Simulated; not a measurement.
# The 3-layer 2H-WSSe (2H stacking) under a gate, part 3 of 3

Aim: charge, voltage and capacitance of the 3-layer 2H-WSSe (2H stacking) in a field-effect set-up.

Plane-wave DFT, PBE-D3(BJ), built-in PAW.

So far. Step 7 (Gated layer, added electrons -3×10¹³ per cm², start …): Against the uncharged case this takes -2.38 V.

## Step 8: Gated layer, added electrons 10×10¹³ per cm²

File input.yaml:

```yaml
crystal:
  lattice:
    - [3.2169687035, 0.0, 0.0]
    - [-1.6084843518, 2.7859766204, 0.0]
    - [0.0, 0.0, 62.6390496756]
  atoms:
    - { symbol: Se, position: [0.3333333333, 0.6666666667, 0.37436711] }
    - { symbol: W, position: [0.0, 0.0, 0.4018147783] }
    - { symbol: S, position: [0.3333333333, 0.6666666667, 0.4264337104] }
    - { symbol: Se, position: [0.0, 0.0, 0.4739930227] }
    - { symbol: W, position: [0.3333333333, 0.6666666667, 0.5014118] }
    - { symbol: S, position: [0.0, 0.0, 0.5260207158] }
    - { symbol: Se, position: [0.3333333333, 0.6666666667, 0.5735537204] }
    - { symbol: W, position: [0.0, 0.0, 0.6009872082] }
    - { symbol: S, position: [0.3333333333, 0.6666666667, 0.62563289] }
  periodic: [true, true, false]
  symmetry: { detect: true }
total_charge: -0.089624
kpoints:
  mp_grid: { grid: [36, 36, 1] }
  band_path:
    path: [[0, 0, 0], [0.5, 0, 0], [0.33333333, 0.33333333, 0], [0, 0, 0]]
    npoints: 16
hamiltonian:
  xc: pbe
  dispersion: d3bj
scf:
  occupations: { method: fermi_dirac, width: 0.05 }
  convergence: { dr2_threshold: 1.0e-10 }
output:
  forces: true
  eigenvalues: true
  dos: { projected: true, e_range: [-3, 3], de: 0.01 }
  write_potential: true
  write_density: true
  volumetric_format: npy
  elf: true
external_charges:
  - { charge: 0, barrier: 10, axis: 3, height: 42.689, sigma: 0.25 }
  - { charge: 0.089624, axis: 3, height: 44.189, sigma: 0.5 }
```

Launch:

```bash
$ dft run input.yaml --threads 4 --pin off --max-ram 12288MiB --backend cpu --events-out ev --progress --plain --runs-dir out
```

Numbers of over 12 decimals in the logs are rounded to 6 here.

What it wrote:

```text
[...]
Crystal: 9 atoms, lattice volume = 561.396 Å³
Basis set: ecut = 420 eV, 11177 PW (Γ), exchange–correlation on 48×48×864 points (8 copies of the dense FFT grid, shifted against one another)
Bands: 65, of which v1, the nominal top of the filled ones, is band 54 counted from 1 (53 counted from 0)
Symmetry: 6 space group operations
[...]
k-points: 127 of 1296 (time reversal used)
[...]
--- Band table (eV; the first three rows and the last of 127) ---
  k-point 0: bands = [... 50 lower, -2.8328, -2.3053, -1.6634, -1.2507, 1.0321, 1.0321, 1.1106, 1.1106, ... 7 higher]
  k-point 1: bands = [... 50 lower, -2.8344, -2.3032, -1.6707, -1.2704, 1.0042, 1.0459, 1.0985, 1.1245, ... 7 higher]
  k-point 2: bands = [... 50 lower, -2.8345, -2.2991, -1.6964, -1.3301, 0.9292, 1.0646, 1.0741, 1.1502, ... 7 higher]
  k-point 126: bands = [... 50 lower, -3.9842, -1.8979, -1.8501, -1.6117, -0.0385, 0.0011, 0.2059, 0.7858, ... 7 higher]
[key lines of the parts left out:]
SCF converged after 15 iterations
Free energy (F): -50277.676431 eV
Fermi energy:    -0.228910 eV
```

Wall time 5.1 min (4 threads of Arm Neoverse V1, shared host); peak memory 3.1 GiB; 20 min of CPU time.

Against the uncharged case this takes +8.48 V.

## Step 9: Gated layer, added electrons -10×10¹³ per cm²

input.yaml: that of step 8 with these lines changed.

```diff
@@ -17,3 +17,3 @@
   symmetry: { detect: true }
-total_charge: -0.089624
+total_charge: 0.089624
 kpoints:
@@ -39,2 +39,2 @@
   - { charge: 0, barrier: 10, axis: 3, height: 42.689, sigma: 0.25 }
-  - { charge: 0.089624, axis: 3, height: 44.189, sigma: 0.5 }
+  - { charge: -0.089624, axis: 3, height: 44.189, sigma: 0.5 }
```

What it wrote:

```text
[...]
Crystal: 9 atoms, lattice volume = 561.396 Å³
Basis set: ecut = 420 eV, 11177 PW (Γ), exchange–correlation on 48×48×864 points (8 copies of the dense FFT grid, shifted against one another)
Bands: 65, of which v1, the nominal top of the filled ones, is band 54 counted from 1 (53 counted from 0)
Symmetry: 6 space group operations
[...]
k-points: 127 of 1296 (time reversal used)
[...]
--- Band table (eV; the first three rows and the last of 127) ---
  k-point 0: bands = [... 50 lower, -9.5703, -9.4659, -8.8654, -8.2148, -6.8036, -6.8036, -6.5391, -6.5391, ... 7 higher]
  k-point 1: bands = [... 50 lower, -9.5896, -9.4427, -8.8706, -8.2281, -6.8162, -6.7880, -6.5947, -6.5465, ... 7 higher]
  k-point 2: bands = [... 50 lower, -9.6452, -9.4263, -8.8898, -8.2673, -6.8527, -6.7574, -6.7366, -6.5536, ... 7 higher]
  k-point 126: bands = [... 50 lower, -10.6303, -9.7751, -9.1534, -8.3689, -7.9326, -7.3022, -6.8792, -6.5396, ... 7 higher]
[key lines of the parts left out:]
SCF converged after 22 iterations
Free energy (F): -50276.758148 eV
Fermi energy:    -8.375083 eV
```

Wall time 6.5 min (4 threads); peak memory 3.2 GiB.

Against the uncharged case this takes -7.62 V.

## Step 10: The series together

This step: plane-wave DFT, PBE-D3(BJ), built-in PAW; charging by gates.

The potential behind each gate is read from every run and counted from the uncharged case.

Voltage on the gate against the layer's Fermi level, from the uncharged case. Table of gate voltage by added electrons:

| added electrons (10¹³ per cm²) | gate voltage (V) |
| --- | --- |
| -10.00 | -7.62 |
| -3.00 | -2.38 |
| -1.00 | -0.853 |
| 0.00 | 0 |
| 1.00 | 1.08 |
| 3.00 | 3.04 |
| 10.00 | 8.48 |

Charge step over voltage step between neighbouring densities. The total capacitance by added electrons:

| added electrons (10¹³ per cm²) | total capacitance (µF/cm²) |
| --- | --- |
| -6.50 | 2.14 |
| -2.00 | 2.10 |
| -0.50 | 1.88 |
| 0.50 | 1.48 |
| 2.00 | 1.64 |
| 6.50 | 2.06 |

Work function of the face away from the gate. Table of work function of the far face by added electrons:

| added electrons (1e13 /cm²) | work function of the far face (eV) |
| --- | --- |
| -10.00 | 3.64 |
| -3.00 | 3.61 |
| -1.00 | 3.59 |
| 0.00 | 3.51 |
| 1.00 | 3.42 |
| 3.00 | 3.42 |
| 10.00 | 3.46 |

By hand: 10¹³ electrons per cm² are 0.001 e/Å², which by Gauss's law end a field of 0.181 V/Å. At 10×10¹³ holes per cm² the field towards a gate is 1.810 V/Å, which over the 5 Å from the outer atoms would drop 9.05 V; the run needs 7.62 V.

## Step 11: A changed input

This step: plane-wave DFT, PBE-D3(BJ), built-in PAW.

A run with a changed input: it repeats the earlier run at 1 × 10¹³ added electrons per cm² with basis.ecutwfc to 300 eV, scf.mixing.algorithm to msr1 and scf.mixing.beta to 0.1.

input.yaml, the sections that differ from step 9:

```yaml
total_charge: -0.008962
kpoints:
  mp_grid: { grid: [36, 36, 1] }
scf:
  occupations: { method: fermi_dirac, width: 0.05 }
  convergence: { dr2_threshold: 1.0e-10 }
  mixing: { algorithm: msr1, beta: 0.1 }
output:
  forces: true
  eigenvalues: true
  write_potential: true
  write_density: true
  volumetric_format: npy
external_charges:
  - { charge: 0, barrier: 10, axis: 3, height: 42.689, sigma: 0.25 }
  - { charge: 0.008962, axis: 3, height: 44.189, sigma: 0.5 }
basis:
  ecutwfc: "300 eV"
# crystal, hamiltonian: as in step 9
```

What it wrote:

```text
Warning: basis.ecutwfc = 300 eV is below the records' recommended 420 eV, and the density's cutoff is lower with it unless basis.ecutrho_ratio is high enough to keep the records' density cutoff: compare with a run at a higher cutoff
[...]
Crystal: 9 atoms, lattice volume = 561.396 Å³
Basis set: ecut = 300 eV, 6687 PW (Γ), exchange–correlation on 40×40×720 points (8 copies of the dense FFT grid, shifted against one another)
Bands: 65, of which v1, the nominal top of the filled ones, is band 54 counted from 1 (53 counted from 0)
Symmetry: 6 space group operations
[...]
k-points: 127 of 1296 (time reversal used)
[...]
SCF iter   1: F=—  HF=-50278.352835 eV  |F-HF|=—  |Δ(HF+E_count)|=         —  Δρ=2.19e-2  dr2=4.24e0  ethr=3.10e-3  ⟨swp⟩=14.4  Hψ=50586  notcnv=0
[...]
SCF iter  20: F=-50277.355438 eV  HF=-50277.355438 eV  |F-HF|=1.16e-10  |Δ(HF+E_count)|=  5.75e-10  Δρ=7.18e-8  dr2=6.09e-11  ethr=1.00e-12  ⟨swp⟩=23.4  Hψ=78349  notcnv=0
SCF 1 converged in 20 iterations: F = -50277.355438 eV  dr2 = 6.09e-11
[...]
SCF converged after 20 iterations
Free energy (F): -50277.355438 eV
[...]
Internal energy: -50277.353540 eV  (E = F + TS)
E sigma→0 (E₀):  -50277.354489 eV
Entropy (-TS):   -0.001898 eV (-0.211 meV/atom)
Fermi energy:    -3.915210 eV
[...]
--- Forces (eV/Å), atoms and charges each counted from 1 ---
  atom   1  Se    -0.00000000    -0.00000000    -0.01747179
  atom   2  W      0.00000000     0.00000000     0.00300679
  atom   3  S      0.00000000     0.00000000     0.01564385
  atom   4  Se     0.00000000     0.00000000    -0.01414260
  atom   5  W     -0.00000000     0.00000000     0.00416117
  atom   6  S     -0.00000000     0.00000000     0.00849916
  atom   7  Se    -0.00000000     0.00000000    -0.01321408
  atom   8  W      0.00000000    -0.00000000    -0.00102997
  atom   9  S      0.00000000    -0.00000000     0.01058178
  external charge   1     0.00000000     0.00000000     0.00477550
  external charge   2     0.00000000     0.00000000    -0.00080599
  max |Σ_I F_I| component, the external charges' with the atoms': 3.83e-6 eV/Å
--- Band table (eV; the first three rows and the last of 127) ---
  k-point 0: bands = [... 50 lower, -5.7352, -5.3738, -4.9056, -4.3921, -2.5799, -2.5799, -2.3100, -2.3100, ... 7 higher]
  k-point 1: bands = [... 50 lower, -5.7510, -5.3651, -4.9135, -4.4085, -2.5922, -2.5647, -2.3654, -2.3169, ... 7 higher]
  k-point 2: bands = [... 50 lower, -5.7892, -5.3544, -4.9385, -4.4577, -2.6276, -2.5354, -2.5082, -2.3228, ... 7 higher]
  k-point 126: bands = [... 50 lower, -6.8967, -5.5494, -5.0537, -4.5381, -3.7049, -3.2016, -2.6966, -2.6830, ... 7 higher]
```

Elapsed: 3.1 min, on 4 threads; peak memory 2 GiB.

| quantity | this run | earlier run | difference |
| --- | --- | --- | --- |
| potential beyond the upper barrier and gate, less the barrier, from the Fermi level (eV) | 4.402 | 4.402 | 5.0e-4 |

Nothing in the table moves by 0.01 in its unit. The run took 20 SCF cycles against 24.

The change did no harm here.

## Step 12: The same run with other settings

This step: plane-wave DFT, PBE-D3(BJ), built-in PAW, but for the change named below.

An input spoilt on purpose, to show how the run answers: it repeats the earlier run at 1 × 10¹³ added electrons per cm² with magnetization to spin_polarized: true, initial_magnetization: 40, and scf.max_iter set to 60.

input.yaml: that of step 11 with these lines changed.

```diff
@@ -26,3 +26,3 @@
   convergence: { dr2_threshold: 1.0e-10 }
-  mixing: { algorithm: msr1, beta: 0.1 }
+  max_iter: 60
 output:
@@ -36,3 +36,4 @@
   - { charge: 0.008962, axis: 3, height: 44.189, sigma: 0.5 }
-basis:
-  ecutwfc: "300 eV"
+magnetization:
+  spin_polarized: true
+  initial_magnetization: 40
```

What it wrote:

```text
Warning: where an SCF of this run starts from atoms to list the orders of its open shells, Se (sites 0, 3, 6, from 0) starts with 2.00 μB on its 4p shell, in the place of the 4.44 μB that the deck gives it: its open shells can hold no more by Hund's first rule. To start from spheres of the given moment, type scf.initial_density.shell_occupations: []
Warning: where an SCF of this run starts from atoms to list the orders of its open shells, W (sites 1, 4, 7, from 0) starts with 4.00 μB on its 5d shell, in the place of the 4.44 μB that the deck gives it: its open shells can hold no more by Hund's first rule. To start from spheres of the given moment, type scf.initial_density.shell_occupations: []
Warning: where an SCF of this run starts from atoms to list the orders of its open shells, S (sites 2, 5, 8, from 0) starts with 2.00 μB on its 3p shell, in the place of the 4.44 μB that the deck gives it: its open shells can hold no more by Hund's first rule. To start from spheres of the given moment, type scf.initial_density.shell_occupations: []
Engine: dft, aarch64-unknown-linux-gnu
Pseudopotentials: kind: paw
Pseudopotential: Se, paw, valence charge 16, recommended cutoff 420 eV (normal), Se.paw
Pseudopotential: W, paw, valence charge 14, recommended cutoff 420 eV (normal), W.paw
Pseudopotential: S, paw, valence charge 6, recommended cutoff 420 eV (normal), S.paw
Functional definition: PBE
  parameter kappa = 0.804
  parameter beta = 0.066725
  exchange = pbe_x(kappa = kappa, mu = beta*pi^2/3)
  correlation = pbe_c(beta = beta)
Crystal: 9 atoms, lattice volume = 561.396 Å³
Basis set: ecut = 420 eV, 11177 PW (Γ), exchange–correlation on 48×48×864 points (8 copies of the dense FFT grid, shifted against one another)
Bands: 89, of which v1, the nominal top of the filled ones, is band 54 counted from 1 (53 counted from 0)
Symmetry: 6 space group operations
Space group: P3m1 (ITA 156), of the structure as read, at distance tolerance 8.2e-5 Å
Magnetic group: BNS 156.49 (UNI 1279), of the structure as read, at distance tolerance 8.2e-5 Å
k-points: 127 of 1296 (time reversal used)
Non-local potential: Se, projectors of the file, l = 0: 2, l = 1: 2, l = 2: 3, l = 3: 1
Non-local potential: W, projectors of the file, l = 0: 3, l = 1: 2, l = 2: 2, l = 3: 1
Non-local potential: S, projectors of the file, l = 0: 2, l = 1: 2, l = 2: 2
PAW form: soft (Blöchl's): semilocal exchange-correlation on the pseudo side does not see the compensation charge
PAW one-centre angular grid: Se, 590 points (default); XC on 64 Gauss nodes
PAW one-centre angular grid: W, 590 points (default); XC on 64 Gauss nodes
PAW one-centre angular grid: S, 110 points (default); XC on 64 Gauss nodes
Initial density: superposition of atomic densities (neutral atoms: chi_scale 0, normalization atom, screened)
Starting moments: Σ|m| = 40 μB on 9 of 9 sites
[...]
spin=Collinear: LDOS preconditioning applied to the charge; magnetization (m = ρ↑ − ρ↓) channel mixes plain (no charge-response kernel on spin).
SCF iter   2: F=—  HF=-50275.513149 eV  |F-HF|=—  |Δ(HF+E_count)|=         —  Δρ=6.41e-2 (↑6.41e-2 ↓6.13e-2)  dr2=4.43e0  dr2_m=1.95e1  M=0.069 μB ∫|m|=1.172 μB  β_m=0.30  ethr=3.10e-3  ⟨swp⟩=4.2  Hψ=47491  notcnv=0  defer=1866
Mixer restart at iter 2: flushing history
SCF iter   3: F=—  HF=-50275.636646 eV  |F-HF|=—  |Δ(HF+E_count)|=   1.23e-1  Δρ=4.49e-2 (↑4.49e-2 ↓4.27e-2)  dr2=1.35e0  dr2_m=9.57e0  M=0.014 μB ∫|m|=0.851 μB  β_m=0.60  ethr=3.10e-3  ⟨swp⟩=4.1  Hψ=45159  notcnv=0  defer=2308
SCF iter   4: F=—  HF=-50278.170737 eV  |F-HF|=—  |Δ(HF+E_count)|=    2.53e0  Δρ=6.88e-3 (↑5.41e-3 ↓6.88e-3)  dr2=4.53e0  dr2_m=7.47e-2  M=0.007 μB ∫|m|=0.188 μB  β_m=0.48  ethr=1.25e-3  ⟨swp⟩=6.1  Hψ=70970  notcnv=0  defer=2914
SCF iter   5: F=—  HF=-50277.612171 eV  |F-HF|=—  |Δ(HF+E_count)|=   5.59e-1  Δρ=2.36e-3 (↑2.36e-3 ↓2.00e-3)  dr2=3.48e-1  dr2_m=1.37e-2  M=0.004 μB ∫|m|=0.142 μB  β_m=0.44  ethr=1.25e-3  ⟨swp⟩=5.1  Hψ=53239  notcnv=0  defer=2991
SCF iter   6: F=—  HF=-50277.606994 eV  |F-HF|=—  |Δ(HF+E_count)|=   5.18e-3  Δρ=1.60e-3 (↑1.60e-3 ↓9.91e-4)  dr2=2.20e-1  dr2_m=4.78e-3  M=0.006 μB ∫|m|=0.106 μB  β_m=0.37  ethr=3.22e-4  ⟨swp⟩=4.9  Hψ=46471  notcnv=0  defer=2973
SCF iter   7: F=—  HF=-50277.605127 eV  |F-HF|=—  |Δ(HF+E_count)|=   1.87e-3  Δρ=1.06e-3 (↑1.06e-3 ↓5.94e-4)  dr2=2.44e-2  dr2_m=2.55e-3  M=0.002 μB ∫|m|=0.079 μB  β_m=0.44  ethr=2.03e-4  ⟨swp⟩=3.6  Hψ=36257  notcnv=0  defer=2923
SCF iter   8: F=—  HF=-50277.616385 eV  |F-HF|=—  |Δ(HF+E_count)|=   1.13e-2  Δρ=5.41e-4 (↑5.41e-4 ↓4.05e-4)  dr2=1.91e-2  dr2_m=7.57e-4  M=0.001 μB ∫|m|=0.046 μB  β_m=0.39  ethr=2.26e-5  ⟨swp⟩=3.0  Hψ=42534  notcnv=0  defer=2939
SCF iter   9: F=—  HF=-50277.617447 eV  |F-HF|=—  |Δ(HF+E_count)|=   1.06e-3  Δρ=3.15e-4 (↑3.15e-4 ↓2.53e-4)  dr2=4.31e-3  dr2_m=3.25e-4  M=0.000 μB ∫|m|=0.031 μB  β_m=0.36  ethr=1.77e-5  ⟨swp⟩=2.6  Hψ=35202  notcnv=0  defer=2939
SCF iter  10: F=—  HF=-50277.618120 eV  |F-HF|=—  |Δ(HF+E_count)|=   6.72e-4  Δρ=1.45e-4 (↑1.32e-4 ↓1.45e-4)  dr2=1.31e-4  dr2_m=8.17e-5  M=0.000 μB ∫|m|=0.017 μB  β_m=0.44  ethr=3.99e-6  ⟨swp⟩=2.9  Hψ=36147  notcnv=0  defer=2905
SCF iter  11: F=—  HF=-50277.618317 eV  |F-HF|=—  |Δ(HF+E_count)|=   1.98e-4  Δρ=6.79e-5 (↑5.05e-5 ↓6.79e-5)  dr2=1.92e-5  dr2_m=1.44e-5  M=0.000 μB ∫|m|=0.006 μB  β_m=0.56  ethr=1.21e-7  ⟨swp⟩=3.8  Hψ=48454  notcnv=0  defer=2863
SCF iter  12: F=—  HF=-50277.618326 eV  |F-HF|=—  |Δ(HF+E_count)|=   8.53e-6  Δρ=2.74e-5 (↑2.74e-5 ↓1.94e-5)  dr2=2.13e-5  dr2_m=1.87e-6  M=0.000 μB ∫|m|=0.002 μB  β_m=0.49  ethr=1.78e-8  ⟨swp⟩=3.7  Hψ=46157  notcnv=0  defer=2869
SCF iter  13: F=—  HF=-50277.618324 eV  |F-HF|=—  |Δ(HF+E_count)|=   1.30e-6  Δρ=1.37e-5 (↑1.31e-5 ↓1.37e-5)  dr2=3.33e-6  dr2_m=7.03e-7  M=0.000 μB ∫|m|=0.001 μB  β_m=0.49  ethr=1.78e-8  ⟨swp⟩=3.0  Hψ=33048  notcnv=0  defer=2871
SCF iter  14: F=—  HF=-50277.618324 eV  |F-HF|=—  |Δ(HF+E_count)|=   3.91e-7  Δρ=6.41e-6 (↑5.25e-6 ↓6.41e-6)  dr2=5.81e-7  dr2_m=1.50e-7  M=0.000 μB ∫|m|=0.001 μB  β_m=0.48  ethr=3.08e-9  ⟨swp⟩=3.6  Hψ=40952  notcnv=0  defer=2871
SCF iter  15: F=—  HF=-50277.618324 eV  |F-HF|=—  |Δ(HF+E_count)|=   1.63e-8  Δρ=2.34e-6 (↑2.19e-6 ↓2.34e-6)  dr2=4.45e-7  dr2_m=1.81e-8  M=0.000 μB ∫|m|=0.000 μB  β_m=0.39  ethr=5.38e-10  ⟨swp⟩=3.3  Hψ=38076  notcnv=0  defer=2868
Error: SIGTERM received: cancelled by the caller after 15 completed SCF iterations
```

The job ended after 10 min (4 threads; peak memory 6.9 GiB).

Residual by cycle:

cycle, log10 residual and a bar from the least value:
```
        1        1.7 ##############################
        2        0.6 ##########################
        4        0.7 ##########################
        5       -0.5 ######################
        6       -0.7 #####################
        7       -1.6 ##################
        9       -2.4 ###############
       10       -3.9 #########
       11       -4.7 ######
       12       -4.7 ######
       14       -6.2 
       15       -6.4
```

The run was cut off at its time limit.

After 15 cycles the residual stands at 4.4e-7.

The program's message: “Error: SIGTERM received: cancelled by the caller after 15 completed SCF iterations”

The fault put into the input: an impossible spin.

## Step 13: Results

```json
{"gap with uncharged gates": "0.383 eV", "gate voltage at 10×10¹³ holes per cm²": "-7.62 V", "gate voltage at 10×10¹³ electrons per cm²": "+8.48 V", "total capacitance near 6.5×10¹³ holes per cm²": "2.14 µF/cm²"}
```

What this shows: Putting 10×10¹³ holes per cm² on the layer takes -7.62 V on the gate; how far the Fermi level moves against the bands is taken for single layers without spin and with an even electron count alone. Between the first holes and the first electrons the voltage runs over 1.94 V: the drop across the plates for that charge, plus the way of the Fermi level through the region of the 0.38 eV gap. The zero of the voltage lies where the smearing puts the uncharged Fermi level. Plates 5 Å apart would give 1.77 µF/cm² in vacuum; the computed total runs from 1.5 to 2.14 µF/cm². A value over that of the plates means that the screening charge has its centre outside the outer atoms; a low density of states works the other way. Few carriers sample few k-points, so the slopes at the lowest densities depend on the mesh and on the temperature. The gates are charged sheets behind model barriers, not atoms. Spin-orbit coupling is left out, which matters for the bands of elements this heavy.

[Logs are printed without paths, hosts, clocks, repeated set-up lines and the standing remarks that a program may print on its own settings, such as how far it seeks lower states.]

[Hosts, paths, dates, database ids (printed as entryN), source tags and the programs' standing remarks are cut or masked in the printed files.]

[Maps of the electrostatic potential energy from the program leave out the sawtooth potential of an applied field or a dipole correction, so their vacuum need not be flat; planar profiles and work functions include it.]
